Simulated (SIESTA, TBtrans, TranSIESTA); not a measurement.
# Transport through BN in line between two Al chains (relaxed at zero bias, lead layers held), part 2 of 5

Aim: the current through BN in line between two Al chains (relaxed at zero bias, lead layers held) as the bias grows, with the potential solved under bias. The current runs along the third cell vector; the first and last atoms are layers of the leads.

SIESTA 5.4.2, TranSIESTA 5.4.2 and TBtrans 5.4.2; PBEsol, numerical atomic orbitals (DZP), PseudoDojo norm-conserving files converted to PSML; Green functions with half-infinite leads (the session's first sound run).

So far. Step 2 (Relaxation with the leads held): The path lists 5 of the run's 6 geometries; the energy of the last one is missing from the table. From the first geometry to the last the energy changes by -0.0935 eV. Step 3 (The electrode): SIESTA lists orbital radii in bohr. The longest on the lead's atoms, 7.92 bohr, is 4.19 Å, so two such orbitals overlap up to 8.38 Å; the nearest atoms of layers two apart are 12.00 Å apart.

## Step 4: The junction at zero bias

This step: PBEsol, numerical atomic orbitals (DZP), PseudoDojo norm-conserving files converted to PSML; open system by non-equilibrium Green functions (TranSIESTA 5.4.2).

System of this step: BN in line between two Al chains as built, then relaxed. The cell holds 14 atoms: 12 Al, 1 B and 1 N. Cell: a = 9.000 Å, b = 9.000 Å, c = 31.348 Å, α = 90.0°, β = 90.0°, γ = 90.0°. Regions: left electrode layer, 4 atoms (4 Al); scattering region, 6 atoms (4 Al, 1 B and 1 N); right electrode layer, 4 atoms (4 Al). Vacuum lies along a and b. The structure's axis is c.

Now the junction itself. A periodic cycle gives a start, then the density is found from Green functions with open boundaries, summed on a complex contour that starts below the deepest valence shell.

DEV.fdf

```
SystemLabel DEV
NumberOfAtoms 14
NumberOfSpecies 3
%block ChemicalSpeciesLabel
  1 13 Al
  2 5 B
  3 7 N
%endblock ChemicalSpeciesLabel
LatticeConstant 1.0 Ang
%block LatticeVectors
  9.000000 0.000000 0.000000
  0.000000 9.000000 0.000000
  0.000000 0.000000 31.347600
%endblock LatticeVectors
AtomicCoordinatesFormat Ang
%block AtomicCoordinatesAndAtomicSpecies
  4.500000 4.500000 1.200000 1
  4.500000 4.500000 3.600000 1
  4.500000 4.500000 6.000000 1
  4.500000 4.500000 8.400000 1
  4.500000 4.500000 10.768242 1
  4.500000 4.500000 13.127304 1
  4.500000 4.500000 15.149644 2
  4.500000 4.500000 16.448469 3
  4.500000 4.500000 18.195044 1
  4.500000 4.500000 20.585397 1
  4.500000 4.500000 22.947600 1
  4.500000 4.500000 25.347600 1
  4.500000 4.500000 27.747600 1
  4.500000 4.500000 30.147600 1
%endblock AtomicCoordinatesAndAtomicSpecies
XC.Functional GGA
XC.Authors PBEsol
PAO.BasisSize DZP
PAO.EnergyShift 0.01 Ry
PAO.SplitNorm 0.15
Mesh.Cutoff 300 Ry
ElectronicTemperature 300 K
Spin non-polarized
MaxSCFIterations 200
SCF.MustConverge true
SCF.DM.Tolerance 0.002
SCF.H.Tolerance 0.03 eV
TS.SCF.DM.Tolerance 0.0001
TS.SCF.H.Tolerance 2.205e-04 Ry
SCF.Mixer.Method Pulay
SCF.Mixer.Weight 0.1
SCF.Mixer.History 10
WriteMullikenPop 1
%block kgrid.MonkhorstPack
  1 0 0 0.0
  0 1 0 0.0
  0 0 5 0.0
%endblock kgrid.MonkhorstPack
%block TS.Elecs
  Left
  Right
%endblock TS.Elecs
%block TS.Elec.Left
  HS ELEC.TSHS
  DM-init bulk
  chemical-potential Left
  semi-inf-direction -A3
  electrode-position 1
  bulk true
  Eta 0.0001 eV
  Out-of-core true
  tbt.Out-of-core false
%endblock TS.Elec.Left
%block TS.Elec.Right
  HS ELEC.TSHS
  DM-init bulk
  chemical-potential Right
  semi-inf-direction +A3
  electrode-position end -1
  bulk true
  Eta 0.0001 eV
  Out-of-core true
  tbt.Out-of-core false
%endblock TS.Elec.Right
%block TS.ChemPots
  Left
  Right
%endblock TS.ChemPots
%block TS.ChemPot.Left
  mu V/2
  contour.eq
    begin
      C-Left
      T-Left
    end
%endblock TS.ChemPot.Left
%block TS.Contour.C-Left
  part circle
  from -40.0 eV + V/2 to -10 kT + V/2
  points 25
  method g-legendre
%endblock TS.Contour.C-Left
%block TS.Contour.T-Left
  part tail
  from prev to inf
  points 10
  method g-fermi
%endblock TS.Contour.T-Left
%block TS.ChemPot.Right
  mu -V/2
  contour.eq
    begin
      C-Right
      T-Right
    end
%endblock TS.ChemPot.Right
%block TS.Contour.C-Right
  part circle
  from -40.0 eV - V/2 to -10 kT - V/2
  points 25
  method g-legendre
%endblock TS.Contour.C-Right
%block TS.Contour.T-Right
  part tail
  from prev to inf
  points 10
  method g-fermi
%endblock TS.Contour.T-Right
TS.Elecs.Neglect.Principal true
TS.Contours.Eq.Pole 2.5 eV
%block TS.Contours.nEq
  neq
%endblock TS.Contours.nEq
%block TS.Contour.nEq.neq
  part line
  from -|V|/2 - 5 kT to |V|/2 + 5 kT
  delta 0.02 eV
  method mid-rule
%endblock TS.Contour.nEq.neq
SaveElectrostaticPotential true
DM.UseSaveDM true
SolutionMethod transiesta
TS.Voltage 0 eV
TS.SCF.dQ.Converge false
TS.Contours.nEq.Eta 0.005 eV
```

Launch:

```console
> OMP_NUM_THREADS=1 mpirun -n 4 siesta DEV.fdf > main.scf0.out
```

Output:

```text
[set-up: chosen lines alone; mixer, timer, moment and ruler lines and repeats of a warning are left out throughout]
                           *  WELCOME TO SIESTA  *
reinit: Reading from file DEV.fdf
reinit: System Label: DEV
# WARNING: This information might be incomplete!
siesta: System type = chain
initatomlists: Number of atoms, orbitals, and projectors:     14   182   232
redata: Spin configuration                          = none
redata: Mesh Cutoff                                 =   300.0000 Ry
redata: Max. number of SCF Iter                     =      200
Total number of electrons:    44.000000
siesta: k-grid: Number of k-points = 3
ts: Voltage                                         =    0.0000 Volts
ts: Electronic temperature                          =  300.000000 K
ts: Solution method                                 =    BTD
ts:           >> Electrodes <<
ts: >> Left
ts:   Semi-infinite direction for electrode         = negative wrt. E3
ts:   Chemical shift                                =    0.000000 eV
ts:   Electronic temperature                        =  300.000000 K
ts:   Bulk H, S in electrode region                 =    T
ts: >> Right
ts:   Semi-infinite direction for electrode         = positive wrt. E3
ts:   Chemical shift                                =    0.000000 eV
ts:   Electronic temperature                        =  300.000000 K
ts:   Bulk H, S in electrode region                 =    T
ts:            >> Residual contour <<
ts:    Number of poles                              =   16
ts:          >> Equilibrium contour <<
 Left principal cell is perfect!
 Right principal cell is perfect!
Attempting to read DM, EDM from TSDE file... Failed...
Attempting to read DM from file... Failed...
transiesta: Initialization run using siesta
InitMesh: MESH = 96 x 96 x 360 = 3317760
InitMesh: Mesh cutoff (required, used) =   300.000   314.456 Ry
[...]
iscf     Eharris(eV)        E_KS(eV)     FreeEng(eV)     dDmax    Ef(eV) dHmax(eV)
   scf:    1    -1074.945143    -1083.441948    -1083.462938  1.711499 -3.988175 15.358853
   scf:    2    -1059.564974    -1079.064503    -1079.077266  0.198979 -3.863783 15.951456
   scf:    3    -1072.565958    -1085.132693    -1085.156689  0.172330 -4.039980 12.250436
   scf:    4    -1086.789770    -1087.124920    -1087.153126  0.056841 -3.993593  6.692592
   scf:    5    -1088.811002    -1088.468638    -1088.499654  0.037310 -3.990654  3.250511
   scf:    6    -1088.761155    -1088.864714    -1088.896146  0.024149 -3.994962  2.801322
   scf:    7    -1089.092936    -1089.028623    -1089.060394  0.010532 -3.982177  1.058511
   scf:    8    -1089.093062    -1089.065247    -1089.096318  0.005950 -3.980499  0.560066
   scf:    9    -1089.084620    -1089.080212    -1089.111833  0.006131 -3.983784  0.260341
   scf:   10    -1089.089524    -1089.085965    -1089.117517  0.003274 -3.990988  0.084233
   scf:   11    -1089.089961    -1089.088796    -1089.120005  0.003563 -4.007180  0.158496
   scf:   12    -1089.089215    -1089.089176    -1089.120650  0.001233 -4.008521  0.091303
   scf:   13    -1089.089793    -1089.089509    -1089.120959  0.001001 -4.014797  0.073094
   scf:   14    -1089.089567    -1089.089584    -1089.121142  0.001097 -4.022894  0.058293
   scf:   15    -1089.089590    -1089.089613    -1089.121180  0.000989 -4.036035  0.023947
SCF Convergence by DM+H criterion
max |DM_out - DM_in|         :     0.0009887905
max |H_out - H_in|      (eV) :     0.0239474937
SCF cycle converged after 15 iterations
[...]
*  WELCOME TO TRANSIESTA  *
[...]
transiesta: Initializing bulk DM in electrodes.
[...]
transiesta: Charge distribution, target =     44.00000
Total charge                  [Q]  :     44.02294
Device                        [D]  :     18.65213
Left                          [E1] :    10.72232
Left                 / device [C1] :     1.30612
Right                         [E2] :    10.72232
Right                / device [C2] :     1.34238
Other                         [O]  :      1.27768
Excess charge                [dQ]  :  2.29360E-02
ts-q:         D        E1        C1        E2        C2         dQ
ts-q:    18.742    10.722     1.311    10.722     1.350  0.125E+00
[...]
iscf     Eharris(eV)        E_KS(eV)     FreeEng(eV)     dDmax    Ef(eV) dHmax(eV)
ts-scf:    1    -1343.740924    -1343.698672    -1343.698672  0.028893 -4.036035  0.974199
ts-q:    18.077    10.722     1.307    10.722     1.262 -0.631E+00
ts-scf:    2    -1333.252376    -1339.462929    -1339.462929  0.059126 -4.036035  4.254660
ts-q:    18.660    10.722     1.328    10.722     1.345  0.552E-01
ts-scf:    3    -1347.163490    -1343.605362    -1343.605362  0.056431 -4.036035  0.355307
ts-q:    18.634    10.722     1.320    10.722     1.347  0.230E-01
ts-scf:    4    -1343.230745    -1343.423072    -1343.423072  0.007379 -4.036035  0.180051
ts-q:    18.634    10.722     1.320    10.722     1.344  0.213E-01
ts-scf:    5    -1343.371605    -1343.398063    -1343.398063  0.002730 -4.036035  0.109588
ts-q:    18.634    10.722     1.314    10.722     1.347  0.167E-01
ts-scf:    6    -1343.363433    -1343.381163    -1343.381163  0.005508 -4.036035  0.065556
ts-q:    18.643    10.722     1.313    10.722     1.349  0.268E-01
ts-scf:    7    -1343.504494    -1343.442536    -1343.442536  0.001985 -4.036035  0.095649
ts-q:    18.635    10.722     1.312    10.722     1.348  0.168E-01
ts-scf:    8    -1343.323524    -1343.383576    -1343.383576  0.001583 -4.036035  0.060902
ts-q:    18.622    10.722     1.313    10.722     1.343  0.173E-03
ts-scf:    9    -1343.168386    -1343.277337    -1343.277337  0.003871 -4.036035  0.068005
ts-q:    18.633    10.722     1.314    10.722     1.346  0.152E-01
ts-scf:   10    -1343.475470    -1343.375836    -1343.375836  0.002680 -4.036035  0.031507
ts-q:    18.629    10.722     1.314    10.722     1.345  0.997E-02
ts-scf:   11    -1343.306948    -1343.341704    -1343.341704  0.001056 -4.036035  0.006586
ts-q:    18.629    10.722     1.314    10.722     1.345  0.105E-01
ts-scf:   12    -1343.349333    -1343.345489    -1343.345489  0.000158 -4.036035  0.001158
ts-q:    18.629    10.722     1.314    10.722     1.345  0.107E-01
ts-scf:   13    -1343.347183    -1343.346328    -1343.346328  0.000027 -4.036035  0.000116
SCF Convergence by DM+H criterion
max |DM_out - DM_in|         :     0.0000271131
max |H_out - H_in|      (eV) :     0.0001161670
     Q(TS) - Q(dev)          :     0.0106785416
SCF cycle converged after 13 iterations
[...]
siesta: E_KS(eV) =            -1089.1424
[...]
Max    0.186517    constrained
[...]
Max    0.061252    constrained
[...]
transiesta: Charge distribution, target =     44.00000
Total charge                  [Q]  :     44.01068
Device                        [D]  :     18.62911
Left                          [E1] :    10.72232
Left                 / device [C1] :     1.31390
Right                         [E2] :    10.72232
Right                / device [C2] :     1.34535
Other                         [O]  :      1.27768
Excess charge                [dQ]  :  1.06785E-02
[...]
siesta: Final energy (eV):
siesta:  Band Struct. =    -349.501303
siesta:       Kinetic =     482.054677
siesta:       Hartree =     870.469211
siesta:         Edftu =       0.000000
siesta:       Eso     =       0.000000
siesta:    Ext. field =       0.000000
siesta:         Exch. =    -380.018211
siesta:         Corr. =     -51.026232
siesta:     Bulk bias =       0.000000
siesta:   Exch.-corr. =    -431.044443
siesta:  Ion-electron =   -2136.689101
siesta:       Ion-ion =     126.067255
siesta:       Ekinion =       0.000000
siesta: D3 dispersion =       0.000000
siesta:         Total =   -1089.142401
ts:         E-dN  =       0.000000
ts:     Band Stru =    -192.967761
ts:       Kinetic =     327.251462
ts:      Ion-elec =   -2236.089813
ts:         Total =   -1343.346328
siesta:         Fermi =      -4.036035
siesta: Atomic forces (eV/Ang):
siesta:      1    0.000000    0.000000   -0.001423
siesta:      2   -0.000000   -0.000000   -0.006626
siesta:      3   -0.000000    0.000000    0.037179
siesta:      4   -0.000000   -0.000000   -0.186517
siesta:      5   -0.000000   -0.000000    0.048544
siesta:      6    0.000000   -0.000000    0.005740
siesta:      7   -0.000000   -0.000000    0.038547
siesta:      8    0.000000   -0.000000    0.027470
siesta:      9   -0.000000   -0.000000    0.032566
siesta:     10    0.000000    0.000000    0.061252
siesta:     11    0.000000    0.000000   -0.028190
siesta:     12   -0.000000   -0.000000   -0.041699
siesta:     13   -0.000000    0.000000    0.008183
siesta:     14   -0.000000   -0.000000    0.002483
siesta: ----------------------------------------
siesta:    Tot   -0.000000   -0.000000   -0.002488
[...]
WARNING: BASIS_ENTHALPY and BASIS_HARRIS_ENTHALPY files are deprecated. They will be removed in future releases.
[...]
Mulliken Atomic Populations:
Atom #   charge [q] valence [e]  Species
     1    -0.000000    3.000000  Al
     2     0.000004    2.999996  Al
     3     0.000142    2.999858  Al
     4    -0.018254    3.018254  Al
     5    -0.046951    3.046951  Al
     6    -0.124810    3.124810  Al
     7    -0.116434    3.116434  B
     8     0.246997    4.753003  N
     9     0.164250    2.835750  Al
    10    -0.081787    3.081787  Al
    11    -0.033928    3.033928  Al
    12     0.000091    2.999909  Al
    13     0.000001    2.999999  Al
    14     0.000000    3.000000  Al
--------------------
 Total    -0.010679
[...]
dhscf: Vacuum level (max, mean) =   -0.059950   -0.130956 eV
[...]
Job completed
Job completed
```

The job ended after 29 s (4 MPI ranks of Arm Neoverse V2, shared host; peak memory 1.3 GiB).

Numbers from this step:

| Property | Result |
| --- | --- |
| orbitals | 182 |
| excess charge of the open region | 0.0107 e |

The open region is not held to a fixed charge; it ends 0.011 electron over neutrality, which is small.

(Continued in part 3 of 5.)

[Logs are printed without paths, hosts, clocks, repeated set-up lines and the standing remarks that a program may print on its own settings, such as how far it seeks lower states.]

[Hosts, paths, dates, database ids (printed as entryN), source tags and the programs' standing remarks are cut or masked in the printed files.]

[The hand estimate by Mott's formula is printed only where it lies within 25 % of the full integral.]
